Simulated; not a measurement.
# Simulated STM of Fe(100)-(3x1)-N, hollow site, part 2 of 5

What would an STM show on Fe(100)-(3x1)-N, hollow site at several biases?

Plane-wave DFT, PBE-D3(BJ), built-in PAW (the session's first sound run).

So far, work function, upper face (eV): step 2 (relaxation) 4.08.

**3. Band densities for the images**

This step: plane-wave DFT, PBE-D3(BJ), built-in PAW; Tersoff-Hamann images.

In the Tersoff-Hamann model the current follows the density of the states between the Fermi level and the bias, at the tip's place. That density is a faint tail, so the mesh is dense, empty bands are added and converged tightly, and narrow windows give the spectrum.

Input file input.yaml:

```yaml
crystal:
  lattice:
    - [8.61, 0.0, 0.0]
    - [0.0, 2.87, 0.0]
    - [0.0, 0.0, 23.24]
  atoms:
    - { symbol: Fe, position: [1.7e-09, 0.0, 0.3657487091], spin: 2.5 }
    - { symbol: Fe, position: [0.3333333317, 0.0, 0.3657487091], spin: 2.5 }
    - { symbol: Fe, position: [0.6666666667, 0.0, 0.3657487091], spin: 2.5 }
    - { symbol: Fe, position: [0.1666666667, 0.5, 0.4274956971], spin: 2.5 }
    - { symbol: Fe, position: [0.5000000017, 0.5, 0.4274956971], spin: 2.5 }
    - { symbol: Fe, position: [0.8333333317, 0.5, 0.4274956971], spin: 2.5 }
    - { symbol: Fe, position: [-0.0040853075, 0.0, 0.4905012781], spin: 2.5 }
    - { symbol: Fe, position: [0.3374186408, 0.0, 0.4905012781], spin: 2.5 }
    - { symbol: Fe, position: [0.6666666667, 0.0, 0.4908933112], spin: 2.5 }
    - { symbol: Fe, position: [0.1666666667, 0.5, 0.5443807609], spin: 2.5 }
    - { symbol: Fe, position: [0.4989654716, 0.5, 0.553394527], spin: 2.5 }
    - { symbol: Fe, position: [0.8343678618, 0.5, 0.553394527], spin: 2.5 }
    - { symbol: Fe, position: [0.015490984, 0.0, 0.612013303], spin: 2.5 }
    - { symbol: Fe, position: [0.3178423494, 0.0, 0.612013303], spin: 2.5 }
    - { symbol: Fe, position: [0.6666666667, 0.0, 0.6115390385], spin: 2.5 }
    - { symbol: "N", position: [0.1666666667, 0.5, 0.6248981204] }
magnetization:
  spin_polarized: true
kpoints:
  mp_grid: { grid: [8, 20, 1] }
hamiltonian:
  xc: pbe
  dispersion: d3bj
scf:
  occupations: { method: fermi_dirac, width: 0.05 }
  convergence: { dr2_threshold: 1.0e-09 }
  n_extra_bands: 31
efield:
  axis: 3
  dipole_correction: true
  ramp_position: 0.97
  ramp_width: 0.06
output:
  band_densities:
    - { e_range: [-0.3, 0] }
    - { e_range: [-1.0, 0] }
    - { e_range: [-2.0, 0] }
    - { e_range: [0, 0.3] }
    - { e_range: [0, 1.0] }
    - { e_range: [0, 2.0] }
    - { e_range: [-2.0, -1.8] }
    - { e_range: [-1.8, -1.6] }
    - { e_range: [-1.6, -1.4] }
    - { e_range: [-1.4, -1.2] }
    - { e_range: [-1.2, -1.0] }
    - { e_range: [-1.0, -0.8] }
    - { e_range: [-0.8, -0.6] }
    - { e_range: [-0.6, -0.4] }
    - { e_range: [-0.4, -0.2] }
    - { e_range: [-0.2, 0.0] }
    - { e_range: [0.0, 0.2] }
    - { e_range: [0.2, 0.4] }
    - { e_range: [0.4, 0.6] }
    - { e_range: [0.6, 0.8] }
    - { e_range: [0.8, 1.0] }
    - { e_range: [1.0, 1.2] }
    - { e_range: [1.2, 1.4] }
    - { e_range: [1.4, 1.6] }
    - { e_range: [1.6, 1.8] }
    - { e_range: [1.8, 2.0] }
  band_residual_tolerance: 0.0001
  dos: { projected: true, e_range: [-5, 4] }
  write_potential: true
  write_density: true
  volumetric_format: npy
```

Launch:

```console
$ dft run input.yaml --threads 8 --pin off --max-ram 12288MiB --backend cpu --events-out ev --progress --plain --runs-dir out
```

Numbers of over 12 decimals in the logs are rounded to 6 here.

The program printed:

```text
Warning: the band count 154 (scf.n_extra_bands) hosts the net moment |M| = 37.5000 μB (N_el = 245) but caps the reachable moment at 2·n_bands − N_el = 63.0000 μB, below the 170 bands that the automatic rule leaves for it — a moment growing past the seed, or the majority channel's smearing tail, pins there with fewer empty majority states than that count leaves; raise or omit scf.n_extra_bands unless the cap is intended
[...]
Crystal: 16 atoms, lattice volume = 574.277 Å³
Basis set: ecut = 420 eV, 11221 PW (Γ)
Bands: 154, of which v1, the nominal top of the filled ones, is band 123 counted from 1 (122 counted from 0)
Symmetry: 4 space group operations
k-points: 55 of 160
[...]
Starting moments: Σ|m| = 37.5 μB on 15 of 16 sites
[...]
SCF iter   1: F=—  HF=-67588.189526 eV  |F-HF|=—  |Δ(HF+E_count)|=         —  Δρ=5.74e-2 (↑3.56e-2 ↓5.74e-2)  dr2=4.29e1  dr2_m=8.40e0  M=38.833 μB ∫|m|=39.242 μB  β_m=1.00  ethr=3.10e-3  p=-0.000 e·Å  D=-3.69e-6 V/Å  ΔV_dip=0.00 eV  dr2_dipole=7.80e-1  V_vac-E_F(+/−)=7.22/7.22 eV  ⟨swp⟩=8.1  Hψ=83401  notcnv=0  defer=27
[...]
SCF iter  18: F=-67588.995521 eV  HF=-67588.995521 eV  |F-HF|=4.51e-10  |Δ(HF+E_count)|=  2.62e-10  Δρ=9.56e-8 (↑7.47e-8 ↓9.56e-8)  dr2=1.33e-10  dr2_m=1.31e-11  M=38.583 μB ∫|m|=40.428 μB  ethr=1.00e-12  p=-0.027 e·Å  D=-8.61e-3 V/Å  ΔV_dip=0.20 eV  dr2_dipole=1.95e-11  V_vac-E_F(+/−)=4.07/3.87 eV  ⟨swp⟩=12.3  Hψ=68658  notcnv=0
[...]
SCF 1 converged in 18 iterations: F = -67588.995521 eV  dr2 = 1.33e-10
[...]
NSCF: frozen V_eff on 55 k-points
efield: sawtooth ramp at fractional position 0.9700 (kept from the solve that this one continues, or follows in the run), width 0.0600; the density the first Hamiltonian is built on has a dipole p = -0.027 e·Å; the dipole correction subtracts the counter field D = -8.61e-3 V/Å, which shifts the + side's vacuum level by +0.20 eV against the − side's; the planar-averaged density in the ramp window peaks in size at 2.2e-5 e/Å³
SCF converged after 18 iterations
Magnetization: 38.5828 μB (141.7914 up, 103.2086 down)
Absolute magnetization: 40.4295 μB (∫|ρ↑−ρ↓|, with the PAW one-centre terms)
[...]
Per-site moments (μB) at R_I (Å): [(2.990924, 1.025266), (2.990924, 1.025266), (2.978991, 1.025266), (2.471174, 1.025266), (2.455083, 1.024028), (2.455083, 1.024028), (2.481297, 0.992450), (2.481297, 0.992450), (2.592632, 1.031574), (1.741733, 0.771880), (2.447387, 1.007889), (2.447387, 1.007889), (2.223596, 0.808659), (2.223596, 0.808659), (2.958370, 1.007889), (-0.065601, 0.771880)]
Free energy (F): -67588.995521 eV
[...]
Internal energy: -67588.869734 eV  (E = F + TS)
E sigma→0 (E₀):  -67588.932628 eV
Entropy (-TS):   -0.125787 eV (-7.862 meV/atom)
Fermi energy:    3.045717 eV
Dipole field:    D = -0.008616 V/Å  (p = -0.027346 e·Å, saw-weighted, corrected)
Work function:   Φ+ = 4.0720 eV   Φ− = 3.8717 eV
[...]
--- Band table (eV; the first three rows and the last of 110) ---
  k-point 0 ↑: bands = [... 119 lower, 1.5167, 1.5521, 1.5766, 1.5793, 1.5841, 1.6146, 1.6432, 1.6555, ... 27 higher]
  k-point 1 ↑: bands = [... 119 lower, 1.5354, 1.5478, 1.5527, 1.5670, 1.6172, 1.6548, 1.6680, 1.6844, ... 27 higher]
  k-point 2 ↑: bands = [... 119 lower, 1.5246, 1.5547, 1.5993, 1.6081, 1.6111, 1.6758, 1.6899, 1.6951, ... 27 higher]
  k-point 54 ↓: bands = [... 119 lower, 4.4730, 4.4855, 4.4908, 4.4973, 4.5660, 4.6589, 4.6935, 4.6984, ... 27 higher]
--- Band densities, each state counted as filled ---
  window                                       electrons  max residual (eV)  cut levels
  e_range: [-0.3, 0]                 2.031250 + 2.643750             6.2e-6           0
  e_range: [-1, 0]                 10.118750 + 10.912500             6.2e-6           0
  e_range: [-2, 0]                 33.106250 + 25.493750             6.2e-6           0
  e_range: [0, 0.3]                  1.131250 + 3.775000             5.7e-6           0
  e_range: [0, 1]                   3.331250 + 12.518750             5.8e-6           0
  e_range: [0, 2]                   6.375000 + 34.693750             7.6e-6           0
  e_range: [-2, -1.8]                3.612500 + 1.768750             2.3e-6           0
  e_range: [-1.8, -1.6]              3.593750 + 2.162500             2.3e-6           0
  e_range: [-1.6, -1.4]              4.956250 + 3.156250             2.4e-6           0
  e_range: [-1.4, -1.2]              5.075000 + 3.700000             2.3e-6           0
  e_range: [-1.2, -1]                5.750000 + 3.793750             2.3e-6           0
  e_range: [-1, -0.8]                2.925000 + 3.006250             2.3e-6           0
  e_range: [-0.8, -0.6]              2.306250 + 2.275000             2.2e-6           0
  e_range: [-0.6, -0.4]              1.925000 + 2.100000             5.4e-6           0
  e_range: [-0.4, -0.2]              1.768750 + 1.543750             6.2e-6           0
  e_range: [-0.2, 0]                 1.193750 + 1.987500             6.2e-6           0
  e_range: [0, 0.2]                  0.793750 + 2.312500             5.7e-6           0
  e_range: [0.2, 0.4]                0.681250 + 2.918750             5.0e-6           0
  e_range: [0.4, 0.6]                0.625000 + 2.481250             4.4e-6           0
  e_range: [0.6, 0.8]                0.618750 + 2.112500             4.9e-6           0
  e_range: [0.8, 1]                  0.612500 + 2.693750             5.8e-6           0
  e_range: [1, 1.2]                  0.581250 + 3.825000             5.1e-6           0
  e_range: [1.2, 1.4]                0.581250 + 4.637500             5.8e-6           0
  e_range: [1.4, 1.6]                0.575000 + 4.468750             5.0e-6           0
  e_range: [1.6, 1.8]                0.793750 + 4.506250             7.6e-6           0
  e_range: [1.8, 2]                  0.512500 + 4.737500             6.4e-6           0
```

Elapsed: 12 min, on 8 threads of Arm Neoverse V2, shared host; peak memory 11 GiB; 1.5 h of CPU time.

Reading the cycles: dr2 is the Hartree energy of the density residual (eV), the measure of convergence; HF is the Harris–Foulkes estimate of the energy, which meets the free energy F at convergence.

Numbers from this step:

- energy at zero smearing: -67588.9326 eV
- total moment: 38.58 μB
- work function, upper face: 4.072 eV
- work function, lower face: 3.872 eV
- dipole along the normal: -0.02735 e·Å
- decay constant at -0.3 V: 1.065 Å⁻¹
- decay constant at -1 V: 1.112 Å⁻¹
- decay constant at -2 V: 1.174 Å⁻¹
- decay constant at +0.3 V: 1.072 Å⁻¹
- decay constant at +1 V: 1.005 Å⁻¹
- decay constant at +2 V: 0.9561 Å⁻¹
- step between the vacuum levels: 0.2002 eV

Tip height over the top atom over a1 and a2. Constant current at the density 5.584e-05 e/Å^3, sample bias +0.3 V, tip polarisation 0.4 along the up spin.

Values in Å, 12 rows by 16 columns, each cell a mean:
```
3.03 2.96 2.89 2.89 2.97 3.04 3.08 3.07 3.04 3.00 2.98 2.98 3.01 3.05 3.08 3.08
3.03 2.95 2.89 2.90 2.97 3.04 3.07 3.07 3.04 3.00 2.98 2.98 3.00 3.04 3.07 3.07
3.02 2.95 2.89 2.90 2.96 3.03 3.06 3.06 3.03 2.99 2.97 2.98 3.00 3.03 3.06 3.06
3.01 2.95 2.90 2.90 2.95 3.01 3.04 3.04 3.02 2.99 2.97 2.98 2.99 3.02 3.04 3.04
3.00 2.94 2.90 2.91 2.95 3.00 3.03 3.03 3.01 2.99 2.97 2.97 2.99 3.01 3.03 3.03
2.99 2.94 2.91 2.91 2.95 3.00 3.03 3.02 3.00 2.98 2.97 2.97 2.99 3.01 3.03 3.03
2.99 2.94 2.91 2.91 2.95 3.00 3.03 3.03 3.00 2.98 2.97 2.97 2.99 3.01 3.03 3.03
3.00 2.94 2.90 2.91 2.95 3.01 3.04 3.04 3.01 2.99 2.97 2.98 2.99 3.02 3.04 3.04
3.01 2.95 2.90 2.90 2.96 3.02 3.05 3.05 3.02 2.99 2.97 2.98 3.00 3.03 3.05 3.05
3.02 2.95 2.89 2.90 2.96 3.03 3.07 3.06 3.03 3.00 2.98 2.98 3.00 3.04 3.06 3.07
3.03 2.96 2.89 2.89 2.97 3.04 3.08 3.07 3.04 3.00 2.98 2.98 3.01 3.05 3.07 3.07
3.04 2.96 2.89 2.89 2.97 3.04 3.08 3.08 3.04 3.00 2.98 2.98 3.01 3.05 3.08 3.08
```
Columns: a1 from 0 to 0.967; rows upwards: a2 from 0 to 0.95.

Tip height over the top atom over a1 and a2. Constant current at the density 3.841e-04 e/Å^3, sample bias +1 V.

Ten even steps from '0' (2.72 Å) to '9' (3.19 Å):
```
543211123455667789999999877665
543210123455667788999998877665
443210123445667788999998877665
432110112345566788999998876655
432100012345566788999998876655
432100012344556788999998876554
332100012334556778999998776554
321100011234556778999998776554
321000001234456778999998776544
321000001234456778999998776544
321000001234456778999998776544
321100011234556778999998776554
332100012334556778999998776554
432100012344556788999998876554
432100012345566788999998876655
432110112345566788999998876655
443210123445667788999998877665
543210123455667788999998877665
543211123455667789999999877665
543211123455667789999999877665
```
Columns: a1 from 0 to 0.967; rows upwards: a2 from 0 to 0.95.

Tip height over the top atom over a1 and a2. Constant current at the density 8.080e-04 e/Å^3, sample bias +2 V.

Ten even steps from '_' (2.61 Å) to '@' (3.25 Å):
```
++==--::......::--==++++****####%%@@@@@@@@@@@@@@%%####****++
++==--::......::--==++++****####%%%%@@@@@@@@@@%%%%####****++
====--::......::--====++++****##%%%%@@@@@@@@@@%%%%##****++++
==----::......::----==++++****##%%%%@@@@@@@@@@%%%%##****++++
==--::....__....::--====++++**##%%%%@@@@@@@@@@%%%%##**++++==
==--::..______..::--====++++**####%%@@@@@@@@@@%%####**++++==
----::..______..::----====++**####%%@@@@@@@@@@%%####**++====
--::....______....::--====++****##%%@@@@@@@@@@%%##****++====
--::..__________..::--====++****##%%%%@@@@@@%%%%##****++====
--::..__________..::--====++++**##%%%%@@@@@@%%%%##**++++====
--::..__________..::--====++****##%%%%@@@@@@%%%%##****++====
--::....______....::--====++****##%%@@@@@@@@@@%%##****++====
----::..______..::----====++**####%%@@@@@@@@@@%%####**++====
==--::..______..::--====++++**####%%@@@@@@@@@@%%####**++++==
==--::....__....::--====++++**##%%%%@@@@@@@@@@%%%%##**++++==
==----::......::----==++++****##%%%%@@@@@@@@@@%%%%##****++++
====--::......::--====++++****##%%%%@@@@@@@@@@%%%%##****++++
++==--::......::--==++++****####%%%%@@@@@@@@@@%%%%####****++
++==--::......::--==++++****####%%@@@@@@@@@@@@@@%%####****++
++==--::......::--==++++****####%%@@@@@@@@@@@@@@%%####****++
```
Columns: a1 from 0 to 0.967; rows upwards: a2 from 0 to 0.95.

Tip height over the top atom over a1 and a2. Constant current at the density 2.302e-04 e/Å^3, sample bias -2 V, tip polarisation 0.4 along the up spin.

Values in Å, 12 rows by 16 columns, each cell a mean:
```
3.00 2.90 2.80 2.81 2.92 3.01 3.05 3.06 3.06 3.08 3.09 3.09 3.07 3.06 3.06 3.05
2.99 2.89 2.79 2.80 2.91 3.00 3.05 3.05 3.06 3.07 3.09 3.08 3.07 3.06 3.05 3.04
2.98 2.88 2.79 2.80 2.90 2.99 3.04 3.05 3.05 3.06 3.08 3.08 3.06 3.05 3.05 3.03
2.97 2.87 2.78 2.79 2.88 2.98 3.02 3.04 3.04 3.05 3.07 3.06 3.05 3.04 3.04 3.02
2.96 2.86 2.77 2.78 2.87 2.97 3.01 3.03 3.03 3.05 3.06 3.06 3.04 3.03 3.03 3.01
2.95 2.85 2.77 2.78 2.87 2.96 3.01 3.02 3.03 3.04 3.05 3.05 3.04 3.03 3.02 3.01
2.95 2.86 2.77 2.78 2.87 2.96 3.01 3.03 3.03 3.04 3.06 3.05 3.04 3.03 3.03 3.01
2.96 2.86 2.77 2.78 2.88 2.97 3.02 3.03 3.04 3.05 3.06 3.06 3.05 3.04 3.03 3.02
2.97 2.88 2.78 2.79 2.89 2.98 3.03 3.04 3.05 3.06 3.07 3.07 3.06 3.04 3.04 3.03
2.99 2.89 2.79 2.80 2.90 3.00 3.04 3.05 3.05 3.07 3.08 3.08 3.07 3.05 3.05 3.04
3.00 2.90 2.80 2.81 2.91 3.01 3.05 3.06 3.06 3.08 3.09 3.09 3.07 3.06 3.06 3.05
3.00 2.90 2.80 2.81 2.92 3.01 3.05 3.06 3.06 3.08 3.09 3.09 3.08 3.06 3.06 3.05
```
Columns: a1 from 0 to 0.967; rows upwards: a2 from 0 to 0.95.

Density over a1 and a2. Constant height 4.5 Å over the top atom, sample bias +0.3 V, tip polarisation 0.4 along the up spin.

Ten even steps from '0' (1.95 × 1e-6 e/Å³) to '9' (2.52 × 1e-6 e/Å³):
```
753100013578999875433345789998
753100013578999865433345689998
753100013578999865433345689998
753100013578999865433345689998
753100013578998765433345678998
653100013568998765433345678998
653100013568898765433345678988
643100013468888765433345678888
643100013467888765433345678887
643100013467888765433345678887
643100013467888765433345678887
643100013468888765433345678888
653100013568898765433345678988
653100013568998765433345678998
753100013578998765433345678998
753100013578999865433345689998
753100013578999865433345689998
753100013578999865433345689998
753100013578999875433345789998
753100013578999875433345789998
```
Columns: a1 from 0 to 0.967; rows upwards: a2 from 0 to 0.95.

Local density of states 4 A over the top atom against energy, zero at the Fermi level; values in e/(Å³ eV):

| energy (eV) | mean over the cell | over N (atom 16) | over Fe (atom 13) |
| --- | --- | --- | --- |
| -1.90 | 6.3e-6 | 6.8e-6 | 7.7e-6 |
| -1.70 | 1.1e-5 | 3.4e-6 | 8.0e-6 |
| -1.50 | 8.7e-6 | 2.8e-6 | 7.0e-6 |
| -1.30 | 5.9e-6 | 3.7e-6 | 6.2e-6 |
| -1.10 | 7.9e-6 | 4.0e-6 | 7.5e-6 |
| -0.90 | 9.7e-6 | 4.8e-6 | 8.8e-6 |
| -0.70 | 7.3e-6 | 5.8e-6 | 7.7e-6 |
| -0.50 | 5.4e-6 | 4.2e-6 | 5.9e-6 |
| -0.30 | 1.6e-5 | 8.5e-6 | 1.4e-5 |
| -0.10 | 2.4e-5 | 2.3e-5 | 2.7e-5 |
| 0.10 | 2.4e-5 | 1.8e-5 | 2.5e-5 |
| 0.30 | 5.1e-5 | 4.7e-5 | 5.5e-5 |
| 0.50 | 3.7e-5 | 3.9e-5 | 4.2e-5 |
| 0.70 | 6.6e-5 | 2.4e-5 | 4.3e-5 |
| 0.90 | 8.6e-5 | 1.8e-5 | 5.6e-5 |
| 1.10 | 8.3e-5 | 2.5e-5 | 5.0e-5 |
| 1.30 | 7.0e-5 | 3.9e-5 | 5.4e-5 |
| 1.50 | 5.2e-5 | 3.9e-5 | 5.1e-5 |
| 1.70 | 7.4e-5 | 4.2e-5 | 6.7e-5 |
| 1.90 | 6.4e-5 | 3.1e-5 | 5.4e-5 |

Spin polarisation of the vacuum states at 4 A against energy, zero at the Fermi level:

| energy (eV) | mean over the cell | over N (atom 16) | over Fe (atom 13) |
| --- | --- | --- | --- |
| -1.90 | 0.727 | 0.875 | 0.817 |
| -1.70 | 0.685 | 0.559 | 0.643 |
| -1.50 | 0.669 | 0.476 | 0.633 |
| -1.30 | 0.0139 | 0.0691 | 0.00970 |
| -1.10 | 0.111 | 0.276 | 0.102 |
| -0.90 | 0.221 | 0.403 | 0.217 |
| -0.70 | 0.359 | 0.741 | 0.514 |
| -0.50 | 0.135 | 0.340 | 0.239 |
| -0.30 | -0.0734 | 0.0202 | -0.0253 |
| -0.10 | -0.305 | -0.382 | -0.280 |
| 0.10 | -0.238 | 0.0313 | -0.177 |
| 0.30 | -0.706 | -0.719 | -0.712 |
| 0.50 | -0.402 | -0.602 | -0.548 |
| 0.70 | 0.0455 | -0.445 | -0.259 |
| 0.90 | -0.327 | -0.0828 | -0.441 |
| 1.10 | -0.366 | 0.256 | -0.155 |
| 1.30 | 0.101 | 0.439 | 0.215 |
| 1.50 | 0.169 | 0.547 | 0.228 |
| 1.70 | 0.591 | 0.698 | 0.579 |
| 1.90 | 0.0120 | 0.0173 | 0.0585 |

States from -2 to 0 eV. Planar mean of the window's density against height over the top atom:

| height over the top atom (Å) | planar mean of the window's density (e/Å³) |
| --- | --- |
| 1.50 | 0.00679 |
| 1.75 | 0.00380 |
| 2.00 | 0.00214 |
| 2.25 | 0.00120 |
| 2.50 | 6.7e-4 |
| 2.75 | 3.8e-4 |
| 3.00 | 2.1e-4 |
| 3.25 | 1.2e-4 |
| 3.50 | 6.6e-5 |
| 3.75 | 3.7e-5 |
| 4.00 | 2.0e-5 |
| 4.25 | 1.1e-5 |
| 4.50 | 6.3e-6 |
| 4.75 | 3.5e-6 |
| 5.00 | 1.9e-6 |
| 5.25 | 1.1e-6 |
| 5.50 | 6.0e-7 |
| 5.75 | 3.4e-7 |
| 6.00 | 1.9e-7 |
| 6.25 | 1.0e-7 |
| 6.50 | 5.9e-8 |
| 6.75 | 3.3e-8 |
| 7.00 | 1.9e-8 |

Projected DOS per atom over height of the atomic layer and energy from the Fermi level. Layers: Fe3 Fe3 Fe3 Fe3 Fe3N from below.

Ten even steps from '_' (0.23 states/eV) to '@' (3.47 states/eV), each cell a mean:
```
__________
__________
__::....__
::++++==..
::======--
++--::----
::......--
==__....--
==......::
..::::::..
::++====::
++@@%%%%==
++@@##@@==
++------==
==::--::--
%%--------
++::==----
==--++==::
----::::::
::::::..__
__..::..__
__________
```
Columns: height of the atomic layer (Å) from 8.5 to 14.3; rows upwards: energy from the Fermi level (eV) from -4.97 to 3.22.

Site moment by atom:

| atom | site moment (μB) |
| --- | --- |
| Fe1 | 2.99 |
| Fe2 | 2.99 |
| Fe3 | 2.98 |
| Fe4 | 2.47 |
| Fe5 | 2.46 |
| Fe6 | 2.46 |
| Fe7 | 2.48 |
| Fe8 | 2.48 |
| Fe9 | 2.59 |
| Fe10 | 1.74 |
| Fe11 | 2.45 |
| Fe12 | 2.45 |
| Fe13 | 2.22 |
| Fe14 | 2.22 |
| Fe15 | 2.96 |
| N16 | -0.07 |

(Part 2 of 5 ends here.)

[Logs are printed without paths, hosts, clocks, repeated set-up lines and the standing remarks that a program may print on its own settings, such as how far it seeks lower states.]

[Hosts, paths, dates, database ids (printed as entryN), source tags and the programs' standing remarks are cut or masked in the printed files.]
